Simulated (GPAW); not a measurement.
**As K-edge XANES of zinc-blende (AlAs)₁₋ₓ(InAs)ₓ at x = 1**

Aim: the As K edge in zinc-blende (AlAs)₁₋ₓ(InAs)ₓ at x = 1, one member of a composition series.

Program: GPAW 26.7.0. Level of theory: X-ray absorption from dipole matrix elements to empty bands, plane-wave PAW PBE. Results are calculated unless marked as measured.

**1. The structure**

The structure is cubic, space group F-43m (No. 216). The conventional cell has a = 6.058 Å, b = 6.058 Å, c = 6.058 Å, α = 90.00°, β = 90.00°, γ = 90.00°. Nearest to In lie 4 As at 2.62 Å. Nearest to As lie 4 In at 2.62 Å. 16-atom zinc-blende cell, 8 of 8 Al sites taken by In at random, lattice constants typed for the ends and interpolated (Vegard). Farther neighbours are not listed.

As a file:

```xyz
16
Lattice="0.0000 6.0580 6.0580 6.0580 0.0000 6.0580 6.0580 6.0580 0.0000" Properties=species:S:1:pos:R:3 pbc="T T T"
In    0.0000    0.0000    0.0000
As    1.5145    1.5145    1.5145
In    3.0290    3.0290    0.0000
As    4.5435    4.5435    1.5145
In    3.0290    0.0000    3.0290
As    4.5435    1.5145    4.5435
In    6.0580    3.0290    3.0290
As    7.5725    4.5435    4.5435
In    0.0000    3.0290    3.0290
As    1.5145    4.5435    4.5435
In    3.0290    6.0580    3.0290
As    4.5435    7.5725    4.5435
In    3.0290    3.0290    6.0580
As    4.5435    4.5435    7.5725
In    6.0580    6.0580    6.0580
As    7.5725    7.5725    7.5725
```

**2. Ground state of the crystal**

The ground state comes first: it tells whether the system has a gap, which decides how the excited electron is treated.

The input, scf.py:

```python
import numpy as np
from ase import Atoms
from ase.parallel import parprint, paropen
from gpaw import GPAW, PW, FermiDirac, Mixer, MixerDif, setup_paths
from gpaw.test import gen
setup_paths.insert(0, '.')
gen('As', name='nch1s', xcname='PBE', corehole=(1, 0, 0), write_xml=True)
from gpaw.mpi import world
world.barrier()

atoms = Atoms('InAsInAsInAsInAsInAsInAsInAsInAs',
    cell=[[0, 6.058, 6.058],
     [6.058, 0, 6.058],
     [6.058, 6.058, 0]],
    scaled_positions=[[0, 0, 0],
     [0.125, 0.125, 0.125],
     [0, 0, 0.5],
     [0.125, 0.125, 0.625],
     [0, 0.5, 0],
     [0.125, 0.625, 0.125],
     [0, 0.5, 0.5],
     [0.125, 0.625, 0.625],
     [0.5, 0, 0],
     [0.625, 0.125, 0.125],
     [0.5, 0, 0.5],
     [0.625, 0.125, 0.625],
     [0.5, 0.5, 0],
     [0.625, 0.625, 0.125],
     [0.5, 0.5, 0.5],
     [0.625, 0.625, 0.625]],
    pbc=True)
atoms.calc = calc = GPAW(legacy_gpaw=True, mode=PW(400, force_complex_dtype=True), xc='PBE', setups={1: 'nch1s'},
    kpts={'size': (4, 4, 4), 'gamma': True}, occupations=FermiDirac(0.05),
    charge=0, mixer=Mixer(0.1, 5, 50), maxiter=150,
    convergence={'density': 0.0001, 'eigenstates': 1e-6}, txt='scf.txt')
energy = atoms.get_potential_energy() + calc.get_reference_energy()
ef = calc.get_fermi_level()
out = dict(energy=energy, fermi=ef, forces=atoms.get_forces().tolist())
parprint(f'all-electron energy {energy:.4f} eV, Fermi level {ef:.4f} eV')
ev = np.array([[calc.get_eigenvalues(k, s) for k in range(len(calc.get_ibz_k_points()))] for s in range(calc.get_number_of_spins())])
out['homo'], out['lumo'], out['counts'] = ev[ev < ef].max(), ev[ev > ef].min(), sorted(set((ev < ef).sum((0, 2)).tolist()))
out['filled'] = (ev[:, 0] < ef).sum(1).tolist()
import json
with paropen('out.json', 'w') as f:
    json.dump(out, f)
```

Command:

```
$ OMP_NUM_THREADS=1 mpirun -n 4 gpaw python scf.py
```

Numbers of over 12 decimals in the logs are rounded to 6 here.

Log:

```text
Input parameters:
  convergence: {density: 0.0001,
                eigenstates: 1e-06}
  kpts: {gamma: True,
         size: (4, 4, 4)}
  maxiter: 150
  mixer: {backend: pulay,
          beta: 0.1,
          method: separate,
          nmaxold: 5,
          weight: 50}
  mode: {ecut: 400.0,
         force_complex_dtype: True,
         name: pw}
  occupations: {fixmagmom: False,
                name: fermi-dirac,
                width: 0.05}
  setups: {1: nch1s}
  xc: PBE

Initialize ...

[... PAW data sets ...]

Reference energy: -1771827.146892  # eV

Spin-paired calculation

[... convergence settings ...]
Symmetries present (total): 6
  [... symmetry matrices ...]

64 k-points: 4 x 4 x 4 Monkhorst-Pack grid + [1/8,1/8,1/8]
13 k-points in the irreducible part of the Brillouin zone
       k-points in crystal coordinates                weights
   0:     0.00000000    0.00000000    0.00000000          1/64
   1:     0.25000000    0.00000000   -0.25000000          6/64
   2:     0.25000000    0.00000000    0.00000000          6/64
   3:     0.25000000    0.25000000   -0.25000000          6/64
   4:     0.25000000    0.25000000    0.00000000          6/64
   5:     0.25000000    0.25000000    0.25000000          2/64
   6:     0.50000000    0.00000000    0.00000000          3/64
   7:     0.50000000    0.25000000   -0.25000000          6/64
   8:     0.50000000    0.25000000    0.00000000         12/64
   9:     0.50000000    0.25000000    0.25000000          6/64
          ...
  12:     0.50000000    0.50000000    0.50000000          1/64

Wave functions: Plane wave expansion
  Cutoff energy: 400.000 eV
  Number of coefficients (min, max): 7991, 8144
  Pulay-stress correction: 0.000000 eV/Ang^3 (de/decut=0.000000)
  Using FFTW library
  Wavefunction extrapolation:
    Improved wavefunction reuse through dual PAW basis

Occupation numbers: Fermi-Dirac:
  width: 0.0500  # eV

Eigensolver
   Davidson(niter=2)

Densities:
  Coarse grid: 40*40*40 grid
  Fine grid: 80*80*80 grid
  Total Charge: 0.000000

Density mixing:
  Method: separate
  Backend: pulay
  Linear mixing parameter: 0.1
  old densities: 5
  Width of damping distribution: 1.1
  Damping of long wavelength oscillations: 50

[... Hamiltonian set-up ...]
Number of atoms: 16
Number of atomic orbitals: 104
Number of bands in calculation: 91
Number of valence electrons: 144
Bands to converge: occupied

... initialized

Initializing position-dependent things.

Density initialized from atomic densities
Creating initial wave functions:
  91 bands from LCAO basis set

                              As
                     As
                         In
                       As
                In
             As             As
                  In
                   As
         In             In
                     As
              In
            As
                In
       In

Atomic positions and initial magnetic moments

Positions:
   0 In     0.000000    0.000000    0.000000    ( 0.0000,  0.0000,  0.0000)
   1 As     1.514500    1.514500    1.514500    ( 0.0000,  0.0000,  0.0000)
   2 In     3.029000    3.029000    0.000000    ( 0.0000,  0.0000,  0.0000)
   3 As     4.543500    4.543500    1.514500    ( 0.0000,  0.0000,  0.0000)
   4 In     3.029000    0.000000    3.029000    ( 0.0000,  0.0000,  0.0000)
   5 As     4.543500    1.514500    4.543500    ( 0.0000,  0.0000,  0.0000)
   6 In     6.058000    3.029000    3.029000    ( 0.0000,  0.0000,  0.0000)
[...]
13 As     4.543500    4.543500    7.572500    ( 0.0000,  0.0000,  0.0000)
  14 In     6.058000    6.058000    6.058000    ( 0.0000,  0.0000,  0.0000)
  15 As     7.572500    7.572500    7.572500    ( 0.0000,  0.0000,  0.0000)

Unit cell:
           periodic     x           y           z      points  spacing
  1. axis:    yes    0.000000    6.058000    6.058000    40     0.1749
  2. axis:    yes    6.058000    0.000000    6.058000    40     0.1749
  3. axis:    yes    6.058000    6.058000    0.000000    40     0.1749

  Lengths:   8.567306   8.567306   8.567306
  Angles:   60.000000  60.000000  60.000000

Effective grid spacing dv^(1/3) = 0.1908

iter:   1   -63.901598
iter:   2   -63.227643   -2.14  -1.16
iter:   3   -62.208475   -1.75  -1.23
iter:   4   -62.198331   -3.27  -1.60
iter:   5   -62.201873c  -2.96  -1.74
iter:   6   -62.190155c  -3.61  -2.68
iter:   7   -62.189216c  -4.66  -2.54
iter:   8   -62.188462c  -4.97  -2.94
iter:   9   -62.188572c  -5.96  -3.27
iter:  10   -62.188561c  -6.16c -3.37
iter:  11   -62.188550c  -6.59c -3.89
iter:  12   -62.188550c  -7.73c -4.41c

Converged after 12 iterations.

Dipole moment: (-24.908295, -24.908295, -24.908295) |e|*Ang

Energy contributions relative to reference atoms: (reference = -1771827.146892)

Kinetic:       +219.179387
Potential:     -202.562049
External:        +0.000000
XC:             -81.337196
Entropy (-ST):   -0.004358
Local:           +2.533487
SIC:             +0.000000
--------------------------
Free energy:    -62.190730
Extrapolated:   -62.188550

Showing only first 2 kpts
 Kpt  Band  Eigenvalues  Occupancy
  0    70      4.79259    1.44551
  0    71      4.79259    1.44548
  0    72      4.79259    1.44548
  0    73      5.73554    0.00000

  1    70      3.69462    2.00000
  1    71      4.54804    1.99425
  1    72      6.58227    0.00000
  1    73      6.81687    0.00000

Fermi level: 4.84049

No gap
No difference between direct/indirect transitions

Forces in eV/Ang:
  0 In    0.00003    0.00003    0.00003
  1 As   -0.00009   -0.00009   -0.00009
  2 In   -0.00016   -0.00016    0.00002
  3 As   -0.00001   -0.00001   -0.00010
  4 In   -0.00016    0.00002   -0.00016
  5 As   -0.00001   -0.00010   -0.00001
  6 In    0.00004   -0.00016   -0.00016
[...]
13 As   -0.00002   -0.00002   -0.00007
 14 In    0.00002    0.00002    0.00002
 15 As   -0.00009   -0.00009   -0.00009
Scalar-relativistic atomic PBE calculation for As (Arsenic, Z=33)
Core hole in 1s state (1s occupation: 2.0)
600 radial gridpoints.
|------------------------------------------------|
|------------------------------------------------|
[... the atom generator's iteration count ...]

Energy contributions:
-------------------------
Kinetic:    +2302.762658
XC:           -83.595879
Potential:  -4479.359419
-------------------------
Total:      -2260.192640

state      eigenvalue         ekin         rmax
-----------------------------------------------
1s^2.0 :  -430.411635   551.249601        0.030
2s^2.0 :   -54.613586   106.674080        0.170
2p^6.0 :   -47.910665   103.785672        0.136
3s^2.0 :    -6.990179    24.693859        0.522
3p^6.0 :    -4.913004    22.195959        0.521
3d^10.0:    -1.493755    17.032069        0.477
4s^2.0 :    -0.532368     3.019714        1.617
4p^3.0 :    -0.190938     1.759224        1.985
-----------------------------------------------
(units: Bohr and Hartree)

Generating PAW setup
Kinetic energy of the core from tauc = 2318.288972328952
Cutoffs:
rc(s)=2.000
rc(p)=2.000
rc(d)=2.000
rc(vbar)=1.800
rc(comp)=2.000
rc(nct)=2.000

Kinetic energy of the core states: 2291.445558
Charge: 0.0
Core electrons: 28.0
Valence electrons: 5.0
Pseudo-core charge: 1.207321
Shape function alpha=2.500
Pseudo-electron charge 6.663542
state    eigenvalue         norm
--------------------------------
4s(2) :    -0.532368     1.194216
*s    :     0.467632
4p(3) :    -0.190938     1.022597
*p    :     0.809062
*d    :     0.000000
--------------------------------

Diagonalizing with gridspacing h=0.050

state   all-electron     PAW
-------------------------------
4s:      -0.532368    -0.532674
4p:      -0.190938    -0.191179
*d:                    0.035724
*f:                    0.070513
-------------------------------
all-electron energy -1771889.3354 eV, Fermi level 4.8405 eV
```

The job ended after 72 s (4 MPI ranks of Arm Neoverse V2, shared host; peak memory 0.37 GiB; 4.8 min of CPU time).

The mesh shows no gap, so the system is treated as a metal and the core electron is put at the Fermi level (neutral cell).

**3. Cell without a hole, the energy reference**

The photon energy needs a difference of total energies, so the cell and mesh of the coming hole run are first run without a hole.

Changes to scf.py since step 2:

```diff
@@ -32,3 +32,3 @@
 atoms.calc = calc = GPAW(legacy_gpaw=True, mode=PW(400, force_complex_dtype=True), xc='PBE', setups={1: 'nch1s'},
-    kpts={'size': (4, 4, 4), 'gamma': True}, occupations=FermiDirac(0.05),
+    kpts={'size': (3, 3, 3), 'gamma': True}, occupations=FermiDirac(0.1),
     charge=0, mixer=Mixer(0.1, 5, 50), maxiter=150,
```

Log:

```text
Input parameters:
  convergence: {density: 0.0001,
                eigenstates: 1e-06}
  kpts: {gamma: True,
         size: (3, 3, 3)}
  maxiter: 150
  mixer: {backend: pulay,
          beta: 0.1,
          method: separate,
          nmaxold: 5,
          weight: 50}
  mode: {ecut: 400.0,
         force_complex_dtype: True,
         name: pw}
  occupations: {fixmagmom: False,
                name: fermi-dirac,
[...]
4s(2) :    -0.532368     1.194216
*s    :     0.467632
4p(3) :    -0.190938     1.022597
*p    :     0.809062
*d    :     0.000000
--------------------------------

Diagonalizing with gridspacing h=0.050

state   all-electron     PAW
-------------------------------
4s:      -0.532368    -0.532674
4p:      -0.190938    -0.191179
*d:                    0.035724
*f:                    0.070513
-------------------------------
all-electron energy -1771889.2139 eV, Fermi level 4.9147 eV
[key lines of the parts left out:]
Converged after 12 iterations.
Dipole moment: (-24.879512, -24.879512, -24.879512) |e|*Ang
Free energy:    -62.078933
Fermi level: 4.91473
```

The job ended after 33 s (4 MPI ranks; peak memory 0.28 GiB; 2.2 min of CPU time).

Reference energy: -1771889.214 eV with the cores included.

(Continued in part 2 of 2.)

[Banner, clock and machine lines of the logs are left out without a mark of their own.]

[Logs are printed without paths, hosts, clocks, repeated set-up lines and the standing remarks that a program may print on its own settings, such as how far it seeks lower states.]

[Hosts, paths, dates, database ids (printed as entryN), source tags and the programs' standing remarks are cut or masked in the printed files.]

[Lists of maxima count a maximum above −3 eV only where it reaches 4 % of the highest in the window and stands out from its surroundings by 2 % of it (1.5 % where it reaches 55 %); shoulders and weaker maxima are passed over, and of the rest the first, up to two pre-edge ones and the few strongest are named.]
